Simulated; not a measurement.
# CaS (001) on Al(100): work function and capacitance, part 2 of 6

Wanted: Δφ, ε and EOT of CaS (001) on Al(100).

Plane-wave DFT, PBEsol-D3(BJ), built-in PAW.

So far, work function, upper face (eV): step 2 (the bare metal) 4.37.

## (3) Film on the metal, relaxed, 10 atoms, units 1

System of this step: 1 unit of CaS (001) on Al(100). The cell holds 10 atoms: 8 Al, 1 Ca and 1 S. Cell: a = 4.023 Å, b = 4.023 Å, c = 26.480 Å, α = 90.0°, β = 90.0°, γ = 90.0°. Regions: metal, 8 atoms (8 Al); film, 2 atoms (1 Ca and 1 S). Vacuum lies along c.

The structure is relaxed first, because levels and dipoles at a surface follow the positions of the outer atoms.

File input.yaml:

```yaml
crystal:
  lattice:
    - [4.02343758, 0.0, 0.0]
    - [0.0, 4.02343758, 0.0]
    - [0.0, 0.0, 26.4800642129]
  atoms:
    - { symbol: Al, position: [0.0, 0.5, 0.3398783299] }
    - { symbol: Al, position: [0.5, 0.0, 0.3398783299] }
    - { symbol: Al, position: [0.0, 0.0, 0.4167545812] }
    - { symbol: Al, position: [0.5, 0.5, 0.4167545812] }
    - { symbol: Al, position: [0.0, 0.5, 0.4936308325] }
    - { symbol: Al, position: [0.5, 0.0, 0.4936308325] }
    - { symbol: Al, position: [0.0, 0.0, 0.5705070838] }
    - { symbol: Al, position: [0.5, 0.5, 0.5705070838] }
    - { symbol: Ca, position: [0.5, 0.5, 0.6601216701] }
    - { symbol: S, position: [0.0, 0.0, 0.6601216701] }
kpoints:
  mp_grid: { grid: [8, 8, 1] }
hamiltonian:
  xc: pbesol
  dispersion: d3bj
scf:
  occupations: { method: fermi_dirac, width: 0.1 }
  convergence: { dr2_threshold: 1.0e-09 }
efield:
  axis: 3
  dipole_correction: true
  ramp_position: 0.97
  ramp_width: 0.06
relax:
  f_tol: 0.005
  max_steps: 90
  constraints: [{ sites: [0, 1, 2, 3] }]
output:
  write_potential: true
  write_density: true
  volumetric_format: npy
```

Command:

```
$ dft run input.yaml --threads 8 --pin off --max-ram 12288MiB --backend cpu --events-out ev --progress --plain --runs-dir out
```

Numbers of over 12 decimals in the logs are rounded to 6 here.

The program printed:

```text
[...]
Crystal: 10 atoms, lattice volume = 428.661 Å³
Basis set: ecut = 420 eV, 8401 PW (Γ), exchange–correlation on 54×54×360 points (8 copies of the dense FFT grid, shifted against one another)
Bands: 30, of which v1, the nominal top of the filled ones, is band 20 counted from 1 (19 counted from 0)
Symmetry: 8 space group operations
[...]
k-points: 15 of 64
[...]
SCF iter   1: F=—  HF=-6878.172331 eV  |F-HF|=—  |Δ(HF+E_count)|=         —  Δρ=3.98e-3  dr2=3.24e0  ethr=1.77e-3  p=0.109 e·Å  D=4.62e-2 V/Å  ΔV_dip=-1.22 eV  dr2_dipole=1.52e0  V_vac-E_F(+/−)=2.76/3.99 eV  ⟨swp⟩=13.9  Hψ=3455  notcnv=0
[...]
SCF iter   9: F=-6878.056878 eV  HF=-6878.056878 eV  |F-HF|=9.71e-10  |Δ(HF+E_count)|=   7.35e-9  Δρ=3.12e-7  dr2=9.29e-10  ethr=2.50e-12  p=0.165 e·Å  D=6.98e-2 V/Å  ΔV_dip=-1.85 eV  dr2_dipole=6.05e-12  V_vac-E_F(+/−)=2.51/4.36 eV  ⟨swp⟩=9.1  Hψ=2845  notcnv=0
SCF 1 converged in 9 iterations: F = -6878.056878 eV  dr2 = 9.29e-10
[...]
relax step   1: F+E_penalty+E_count = -6878.05687768 eV  Δ(F+E_penalty+E_count) = +0.000e0 eV  max|allowed force component| = 4.872e0 eV/Å  Δτ_max = 0.0000 Å  (9 SCF iters, accepted)
[...]
SCF iter   9: F=-6878.902643 eV  HF=-6878.902643 eV  |F-HF|=7.26e-10  |Δ(HF+E_count)|=   1.33e-8  Δρ=2.10e-7  dr2=3.05e-10  ethr=2.50e-12  p=0.187 e·Å  D=7.91e-2 V/Å  ΔV_dip=-2.09 eV  dr2_dipole=9.33e-12  V_vac-E_F(+/−)=2.28/4.38 eV  ⟨swp⟩=9.2  Hψ=2829  notcnv=0
SCF 2 converged in 9 iterations: F = -6878.902643 eV  dr2 = 3.05e-10
relax step   2: F+E_penalty+E_count = -6878.90264326 eV  Δ(F+E_penalty+E_count) = -8.458e-1 eV  max|allowed force component| = 1.558e0 eV/Å  Δτ_max = 0.1946 Å  (9 SCF iters, accepted)
[...]
SCF iter   9: F=-6879.142083 eV  HF=-6879.142083 eV  |F-HF|=1.17e-10  |Δ(HF+E_count)|=   3.53e-9  Δρ=1.41e-7  dr2=3.14e-10  ethr=2.50e-12  p=0.180 e·Å  D=7.59e-2 V/Å  ΔV_dip=-2.01 eV  dr2_dipole=1.20e-11  V_vac-E_F(+/−)=2.40/4.41 eV  ⟨swp⟩=8.7  Hψ=2658  notcnv=0
SCF 3 converged in 9 iterations: F = -6879.142083 eV  dr2 = 3.14e-10
relax step   3: F+E_penalty+E_count = -6879.14208323 eV  Δ(F+E_penalty+E_count) = -2.394e-1 eV  max|allowed force component| = 2.977e-1 eV/Å  Δτ_max = 0.1948 Å  (9 SCF iters, accepted)
[...]
relax step   4: F+E_penalty+E_count = -6879.17139847 eV  Δ(F+E_penalty+E_count) = -2.932e-2 eV  max|allowed force component| = 9.101e-2 eV/Å  Δτ_max = 0.2000 Å  (9 SCF iters, accepted)
[...]
relax step   5: F+E_penalty+E_count = -6879.17211157 eV  Δ(F+E_penalty+E_count) = -7.131e-4 eV  max|allowed force component| = 1.085e-2 eV/Å  Δτ_max = 0.0086 Å  (7 SCF iters, accepted)
SCF iter   1: F=—  HF=-6879.172001 eV  |F-HF|=—  |Δ(HF+E_count)|=         —  Δρ=5.19e-5  dr2=5.76e-5  ethr=4.24e-6  p=0.155 e·Å  D=6.55e-2 V/Å  ΔV_dip=-1.74 eV  dr2_dipole=3.35e-5  V_vac-E_F(+/−)=2.69/4.42 eV  ⟨swp⟩=2.1  Hψ=988  notcnv=0
[...]
SCF iter   6: F=-6879.172136 eV  HF=-6879.172136 eV  |F-HF|=5.73e-11  |Δ(HF+E_count)|=  8.79e-10  Δρ=8.33e-8  dr2=1.34e-10  ethr=2.50e-12  p=0.154 e·Å  D=6.51e-2 V/Å  ΔV_dip=-1.72 eV  dr2_dipole=1.84e-11  V_vac-E_F(+/−)=2.70/4.42 eV  ⟨swp⟩=8.0  Hψ=2524  notcnv=0
SCF 6 converged in 6 iterations: F = -6879.172136 eV  dr2 = 1.34e-10
relax step   6: F+E_penalty+E_count = -6879.17213643 eV  Δ(F+E_penalty+E_count) = -2.486e-5 eV  max|allowed force component| = 3.322e-3 eV/Å  Δτ_max = 0.0041 Å  (6 SCF iters, accepted)
NSCF: frozen V_eff on 15 k-points
[...]
SCF converged after 6 iterations
Free energy (F): -6879.172136 eV
[...]
Internal energy: -6879.050715 eV  (E = F + TS)
E sigma→0 (E₀):  -6879.111426 eV
Entropy (-TS):   -0.121421 eV (-12.142 meV/atom)
Fermi energy:    1.209773 eV
Dipole field:    D = 0.065147 V/Å  (p = 0.154328 e·Å, saw-weighted, corrected)
Work function:   Φ+ = 2.6955 eV   Φ− = 4.4206 eV
[...]
--- Forces (eV/Å), atoms counted from 1 ---
  atom   1  Al     0.00000000    -0.00000000     0.03911890
  atom   2  Al     0.00000000    -0.00000000     0.03911890
  atom   3  Al     0.00000000     0.00000000     0.08940834
  atom   4  Al    -0.00000000     0.00000000    -0.16748048
  atom   5  Al     0.00000000     0.00000000    -0.00017176
  atom   6  Al    -0.00000000     0.00000000    -0.00017176
  atom   7  Al     0.00000000    -0.00000000     0.00307541
  atom   8  Al    -0.00000000    -0.00000000    -0.00161674
  atom   9  Ca     0.00000000     0.00000000     0.00204166
  atom  10  S     -0.00000000    -0.00000000    -0.00332225
  max |Σ_I F_I| component: 2.27e-7 eV/Å
--- Band table (eV; the first three rows and the last of 15) ---
  k-point 0: bands = [... 16 lower, 0.1932, 0.1932, 0.2339, 1.5526, 1.6367, 1.9806, 1.9806, 2.1396, ... 6 higher]
  k-point 1: bands = [... 16 lower, 0.3176, 0.3552, 0.7234, 1.6473, 1.9844, 2.1038, 2.3846, 2.5390, ... 6 higher]
  k-point 2: bands = [... 16 lower, 0.0369, 0.6963, 0.7554, 1.7355, 2.1260, 2.4780, 2.8392, 3.1670, ... 6 higher]
  k-point 14: bands = [... 16 lower, -1.6167, -1.4373, -1.4373, -0.9034, 0.7363, 0.9514, 0.9514, 1.8983, ... 6 higher]
--- Relaxed structure (6 steps of the walk, 6 accepted, 0 SCFs on fresh bases) ---
  F+E_penalty+E_count = -6879.17213643 eV   max|allowed force component| = 3.322e-3 eV/Å
  atoms:
    - { symbol: Al, position: [0.0, 0.500000, 0.3398783299] }
    - { symbol: Al, position: [0.500000, 0.0, 0.3398783299] }
    - { symbol: Al, position: [0.0, 0.0, 0.416755] }
    - { symbol: Al, position: [0.500000, 0.500000, 0.416755] }
    - { symbol: Al, position: [-1.8355796074074275e-18, 0.500000, 0.492195] }
    - { symbol: Al, position: [0.500000, 0, 0.492195] }
    - { symbol: Al, position: [1.5009606403290717e-17, 0, 0.582245] }
    - { symbol: Al, position: [0.500000, 0.500000, 0.561209] }
    - { symbol: Ca, position: [0.500000, 0.500000, 0.672547] }
    - { symbol: S, position: [2.1947331486182318e-17, 0, 0.677285] }
```

Run time: 25 s. Hardware: 8 threads of Arm Neoverse N1, shared host; peak memory 0.99 GiB.

Relaxation path:

```tsv
step	energy less that of the first step (eV)	largest force component (eV/Å)
1	0.0000	4.8716
2	-0.8458	1.5581
3	-1.0852	0.2977
4	-1.1145	0.0910
5	-1.1152	0.0108
6	-1.1153	0.0033
```

Forces are held to the 8 operations that the run works with; a distortion that breaks them can't arise in this run.

The atoms that moved most (Å):

```tsv
atom	dx	dy	dz	length
S10	0.000	0.000	0.454	0.454
Ca9	0.000	0.000	0.329	0.329
Al7	0.000	0.000	0.311	0.311
Al8	0.000	0.000	-0.246	0.246
Al5	0.000	0.000	-0.038	0.038
Al6	0.000	0.000	-0.038	0.038
```

This step gave:

- energy at zero smearing: -6879.1114 eV
- work function, upper face: 2.695 eV
- work function, lower face: 4.421 eV
- dipole along the normal: 0.1543 e·Å
- step between the vacuum levels: -1.725 eV

Running mean over 2.036 and then 2.845 Å of the planar mean; the ramp of the sawtooth is left out. Electron's electrostatic potential energy less the Fermi level against z:

```tsv
z (Å)	electron's electrostatic potential energy less the Fermi level (eV)
3.5	4.42
4.0	4.42
4.5	4.41
5.0	4.39
5.5	4.33
6.0	4.10
6.5	3.52
7.0	2.52
7.5	1.16
8.0	-0.342
8.5	-1.81
9.0	-3.07
9.5	-3.95
10.0	-4.41
10.5	-4.57
11.0	-4.63
11.5	-4.66
12.0	-4.67
12.5	-4.63
13.0	-4.54
13.5	-4.41
14.0	-4.25
14.5	-3.94
15.0	-3.50
15.5	-3.28
16.0	-3.48
16.5	-4.00
17.0	-4.54
17.5	-4.83
18.0	-4.57
18.5	-3.65
19.0	-2.18
19.5	-0.481
20.0	1.07
20.5	2.08
21.0	2.52
21.5	2.65
22.0	2.68
22.5	2.69
23.0	2.69
```

The relaxation took 6 steps and lowered the energy by 1.1 eV; the largest force on the free atoms ends at 0.0033 eV/Å.

The work function is now 2.70 eV, -1.67 eV from the bare metal.

## (4) Atoms held, 10 atoms, units 1, field 0.1 V/Å

A sawtooth potential applies the field, turning back in the middle of the vacuum. With the dipole correction the typed value is the field outside the slab. The induced dipole is small, so the SCF threshold is tight.

File input.yaml:

```yaml
crystal:
  lattice:
    - [4.02343758, 0.0, 0.0]
    - [0.0, 4.02343758, 0.0]
    - [0.0, 0.0, 26.4800642129]
  atoms:
    - { symbol: Al, position: [0.0, 0.5, 0.3398783299] }
    - { symbol: Al, position: [0.5, 0.0, 0.3398783299] }
    - { symbol: Al, position: [0.0, 0.0, 0.4167545812] }
    - { symbol: Al, position: [0.5, 0.5, 0.4167545812] }
    - { symbol: Al, position: [0.0, 0.5, 0.4921953326] }
    - { symbol: Al, position: [0.5, 0.0, 0.4921953326] }
    - { symbol: Al, position: [0.0, 0.0, 0.5822452231] }
    - { symbol: Al, position: [0.5, 0.5, 0.5612085614] }
    - { symbol: Ca, position: [0.5, 0.5, 0.6725472225] }
    - { symbol: S, position: [0.0, 0.0, 0.6772854003] }
kpoints:
  mp_grid: { grid: [8, 8, 1] }
hamiltonian:
  xc: pbesol
  dispersion: d3bj
scf:
  occupations: { method: fermi_dirac, width: 0.1 }
  convergence: { dr2_threshold: 1.0e-10 }
efield:
  axis: 3
  dipole_correction: true
  ramp_position: 0.97
  ramp_width: 0.06
  amplitude: 0.1
output:
  write_potential: true
  write_density: true
  volumetric_format: npy
```

The program printed:

```text
[...]
Crystal: 10 atoms, lattice volume = 428.661 Å³
Basis set: ecut = 420 eV, 8401 PW (Γ)
Bands: 30, of which v1, the nominal top of the filled ones, is band 20 counted from 1 (19 counted from 0)
Symmetry: 8 space group operations
[...]
k-points: 15 of 64
[...]
SCF iter   1: F=—  HF=-6880.805289 eV  |F-HF|=—  |Δ(HF+E_count)|=         —  Δρ=1.87e-2  dr2=9.38e0  ethr=3.10e-3  p=0.108 e·Å  D=4.57e-2 V/Å  ΔV_dip=-1.21 eV  dr2_dipole=4.93e-2  V_vac-E_F(+/−)=7.18/5.97 eV  ⟨swp⟩=14.1  Hψ=3663  notcnv=0  defer=1
[...]
SCF iter  12: F=-6879.192927 eV  HF=-6879.192927 eV  |F-HF|=5.46e-12  |Δ(HF+E_count)|=  2.39e-10  Δρ=3.55e-8  dr2=1.07e-11  ethr=1.00e-12  p=0.261 e·Å  D=1.10e-1 V/Å  ΔV_dip=-2.92 eV  dr2_dipole=4.52e-13  V_vac-E_F(+/−)=3.27/3.77 eV  ⟨swp⟩=9.8  Hψ=1896  notcnv=0
SCF 1 converged in 12 iterations: F = -6879.192927 eV  dr2 = 1.07e-11
[...]
WARN: The output density's exchange-correlation potential varies sharply where the density is thin. Do not read a vacuum level from v_tot or v_xc, or from such a field of the output density. On a cell that repeats whose density bears no net charge and no dipole along the vacuum's axis use v_es (v_loc + v_h of the components); under efield.dipole_correction with no amplitude use v_es + v_field, which holds any externa [...]
SCF converged after 12 iterations
Free energy (F): -6879.192927 eV
[...]
Internal energy: -6879.071258 eV  (E = F + TS)
E sigma→0 (E₀):  -6879.132093 eV
Entropy (-TS):   -0.121669 eV (-12.167 meV/atom)
Fermi energy:    1.209689 eV
Dipole field:    D = 0.110234 V/Å  (p = 0.261137 e·Å, saw-weighted, corrected)
Work function:   not extracted (applied field tilts the vacuum); planar V_es + V_field profile in the machine report
[...]
--- Band table (eV; the first three rows and the last of 15) ---
  k-point 0: bands = [... 16 lower, 0.1938, 0.1938, 0.2344, 1.5566, 1.6369, 1.9819, 1.9819, 2.1518, ... 6 higher]
  k-point 1: bands = [... 16 lower, 0.3181, 0.3556, 0.7249, 1.6480, 1.9864, 2.1051, 2.3997, 2.5781, ... 6 higher]
  k-point 2: bands = [... 16 lower, 0.0377, 0.6967, 0.7559, 1.7386, 2.1268, 2.4793, 2.8807, 3.1895, ... 6 higher]
  k-point 14: bands = [... 16 lower, -1.6163, -1.4358, -1.4358, -0.8981, 0.7371, 0.9532, 0.9532, 1.8985, ... 6 higher]
```

Wall time 8.2 s (8 threads); peak memory 0.98 GiB.

Numbers from this step:

* energy at zero smearing: -6879.1321 eV
* dipole along the normal: 0.2611 e·Å

The dipole is 0.261 e·Å.

## (5) Single point, 10 atoms, units 1, field -0.1 V/Å

input.yaml, as its differences from that of step 4:

```diff
@@ -29,3 +29,3 @@
   ramp_width: 0.06
-  amplitude: 0.1
+  amplitude: -0.1
 output:
```

The program printed:

```text
[...]
Crystal: 10 atoms, lattice volume = 428.661 Å³
Basis set: ecut = 420 eV, 8401 PW (Γ)
Bands: 30, of which v1, the nominal top of the filled ones, is band 20 counted from 1 (19 counted from 0)
Symmetry: 8 space group operations
[...]
k-points: 15 of 64
[...]
SCF iter   1: F=—  HF=-6880.803313 eV  |F-HF|=—  |Δ(HF+E_count)|=         —  Δρ=1.88e-2  dr2=9.57e0  ethr=3.10e-3  p=-0.108 e·Å  D=-4.57e-2 V/Å  ΔV_dip=1.21 eV  dr2_dipole=3.68e-2  V_vac-E_F(+/−)=6.01/7.23 eV  ⟨swp⟩=14.1  Hψ=3565  notcnv=0
[...]
SCF iter  12: F=-6879.162076 eV  HF=-6879.162076 eV  |F-HF|=3.64e-12  |Δ(HF+E_count)|=  1.96e-10  Δρ=2.77e-8  dr2=6.26e-12  ethr=1.00e-12  p=0.047 e·Å  D=1.99e-2 V/Å  ΔV_dip=-0.53 eV  dr2_dipole=1.34e-15  V_vac-E_F(+/−)=2.06/5.02 eV  ⟨swp⟩=12.2  Hψ=2154  notcnv=0
SCF 1 converged in 12 iterations: F = -6879.162076 eV  dr2 = 6.26e-12
[...]
SCF converged after 12 iterations
Free energy (F): -6879.162076 eV
[...]
Internal energy: -6879.040908 eV  (E = F + TS)
E sigma→0 (E₀):  -6879.101492 eV
Entropy (-TS):   -0.121168 eV (-12.117 meV/atom)
Fermi energy:    1.207744 eV
Dipole field:    D = 0.019913 V/Å  (p = 0.047172 e·Å, saw-weighted, corrected)
Work function:   not extracted (applied field tilts the vacuum); planar V_es + V_field profile in the machine report
[...]
--- Band table (eV; the first three rows and the last of 15) ---
  k-point 0: bands = [... 16 lower, 0.1904, 0.1904, 0.2313, 1.5465, 1.6343, 1.9772, 1.9772, 2.1260, ... 6 higher]
  k-point 1: bands = [... 16 lower, 0.3149, 0.3527, 0.7197, 1.6444, 1.9803, 2.1004, 2.3660, 2.4828, ... 6 higher]
  k-point 2: bands = [... 16 lower, 0.0340, 0.6937, 0.7527, 1.7297, 2.1230, 2.4747, 2.7840, 3.1401, ... 6 higher]
  k-point 14: bands = [... 16 lower, -1.6192, -1.4408, -1.4408, -0.9105, 0.7334, 0.9476, 0.9476, 1.8961, ... 6 higher]
```

Wall time 8.5 s (8 threads); peak memory 0.97 GiB; 65 s of CPU time.

Numbers from this step:

```
energy at zero smearing : -6879.1015 eV
dipole along the normal : 0.04717 e·Å
```

The dipole is 0.0472 e·Å.

[end of part 2 of 6]

[Logs are printed without paths, hosts, clocks, repeated set-up lines and the standing remarks that a program may print on its own settings, such as how far it seeks lower states.]

[Hosts, paths, dates, database ids (printed as entryN), source tags and the programs' standing remarks are cut or masked in the printed files.]

[Maps of the electrostatic potential energy from the program leave out the sawtooth potential of an applied field or a dipole correction, so their vacuum need not be flat; planar profiles and work functions include it.]
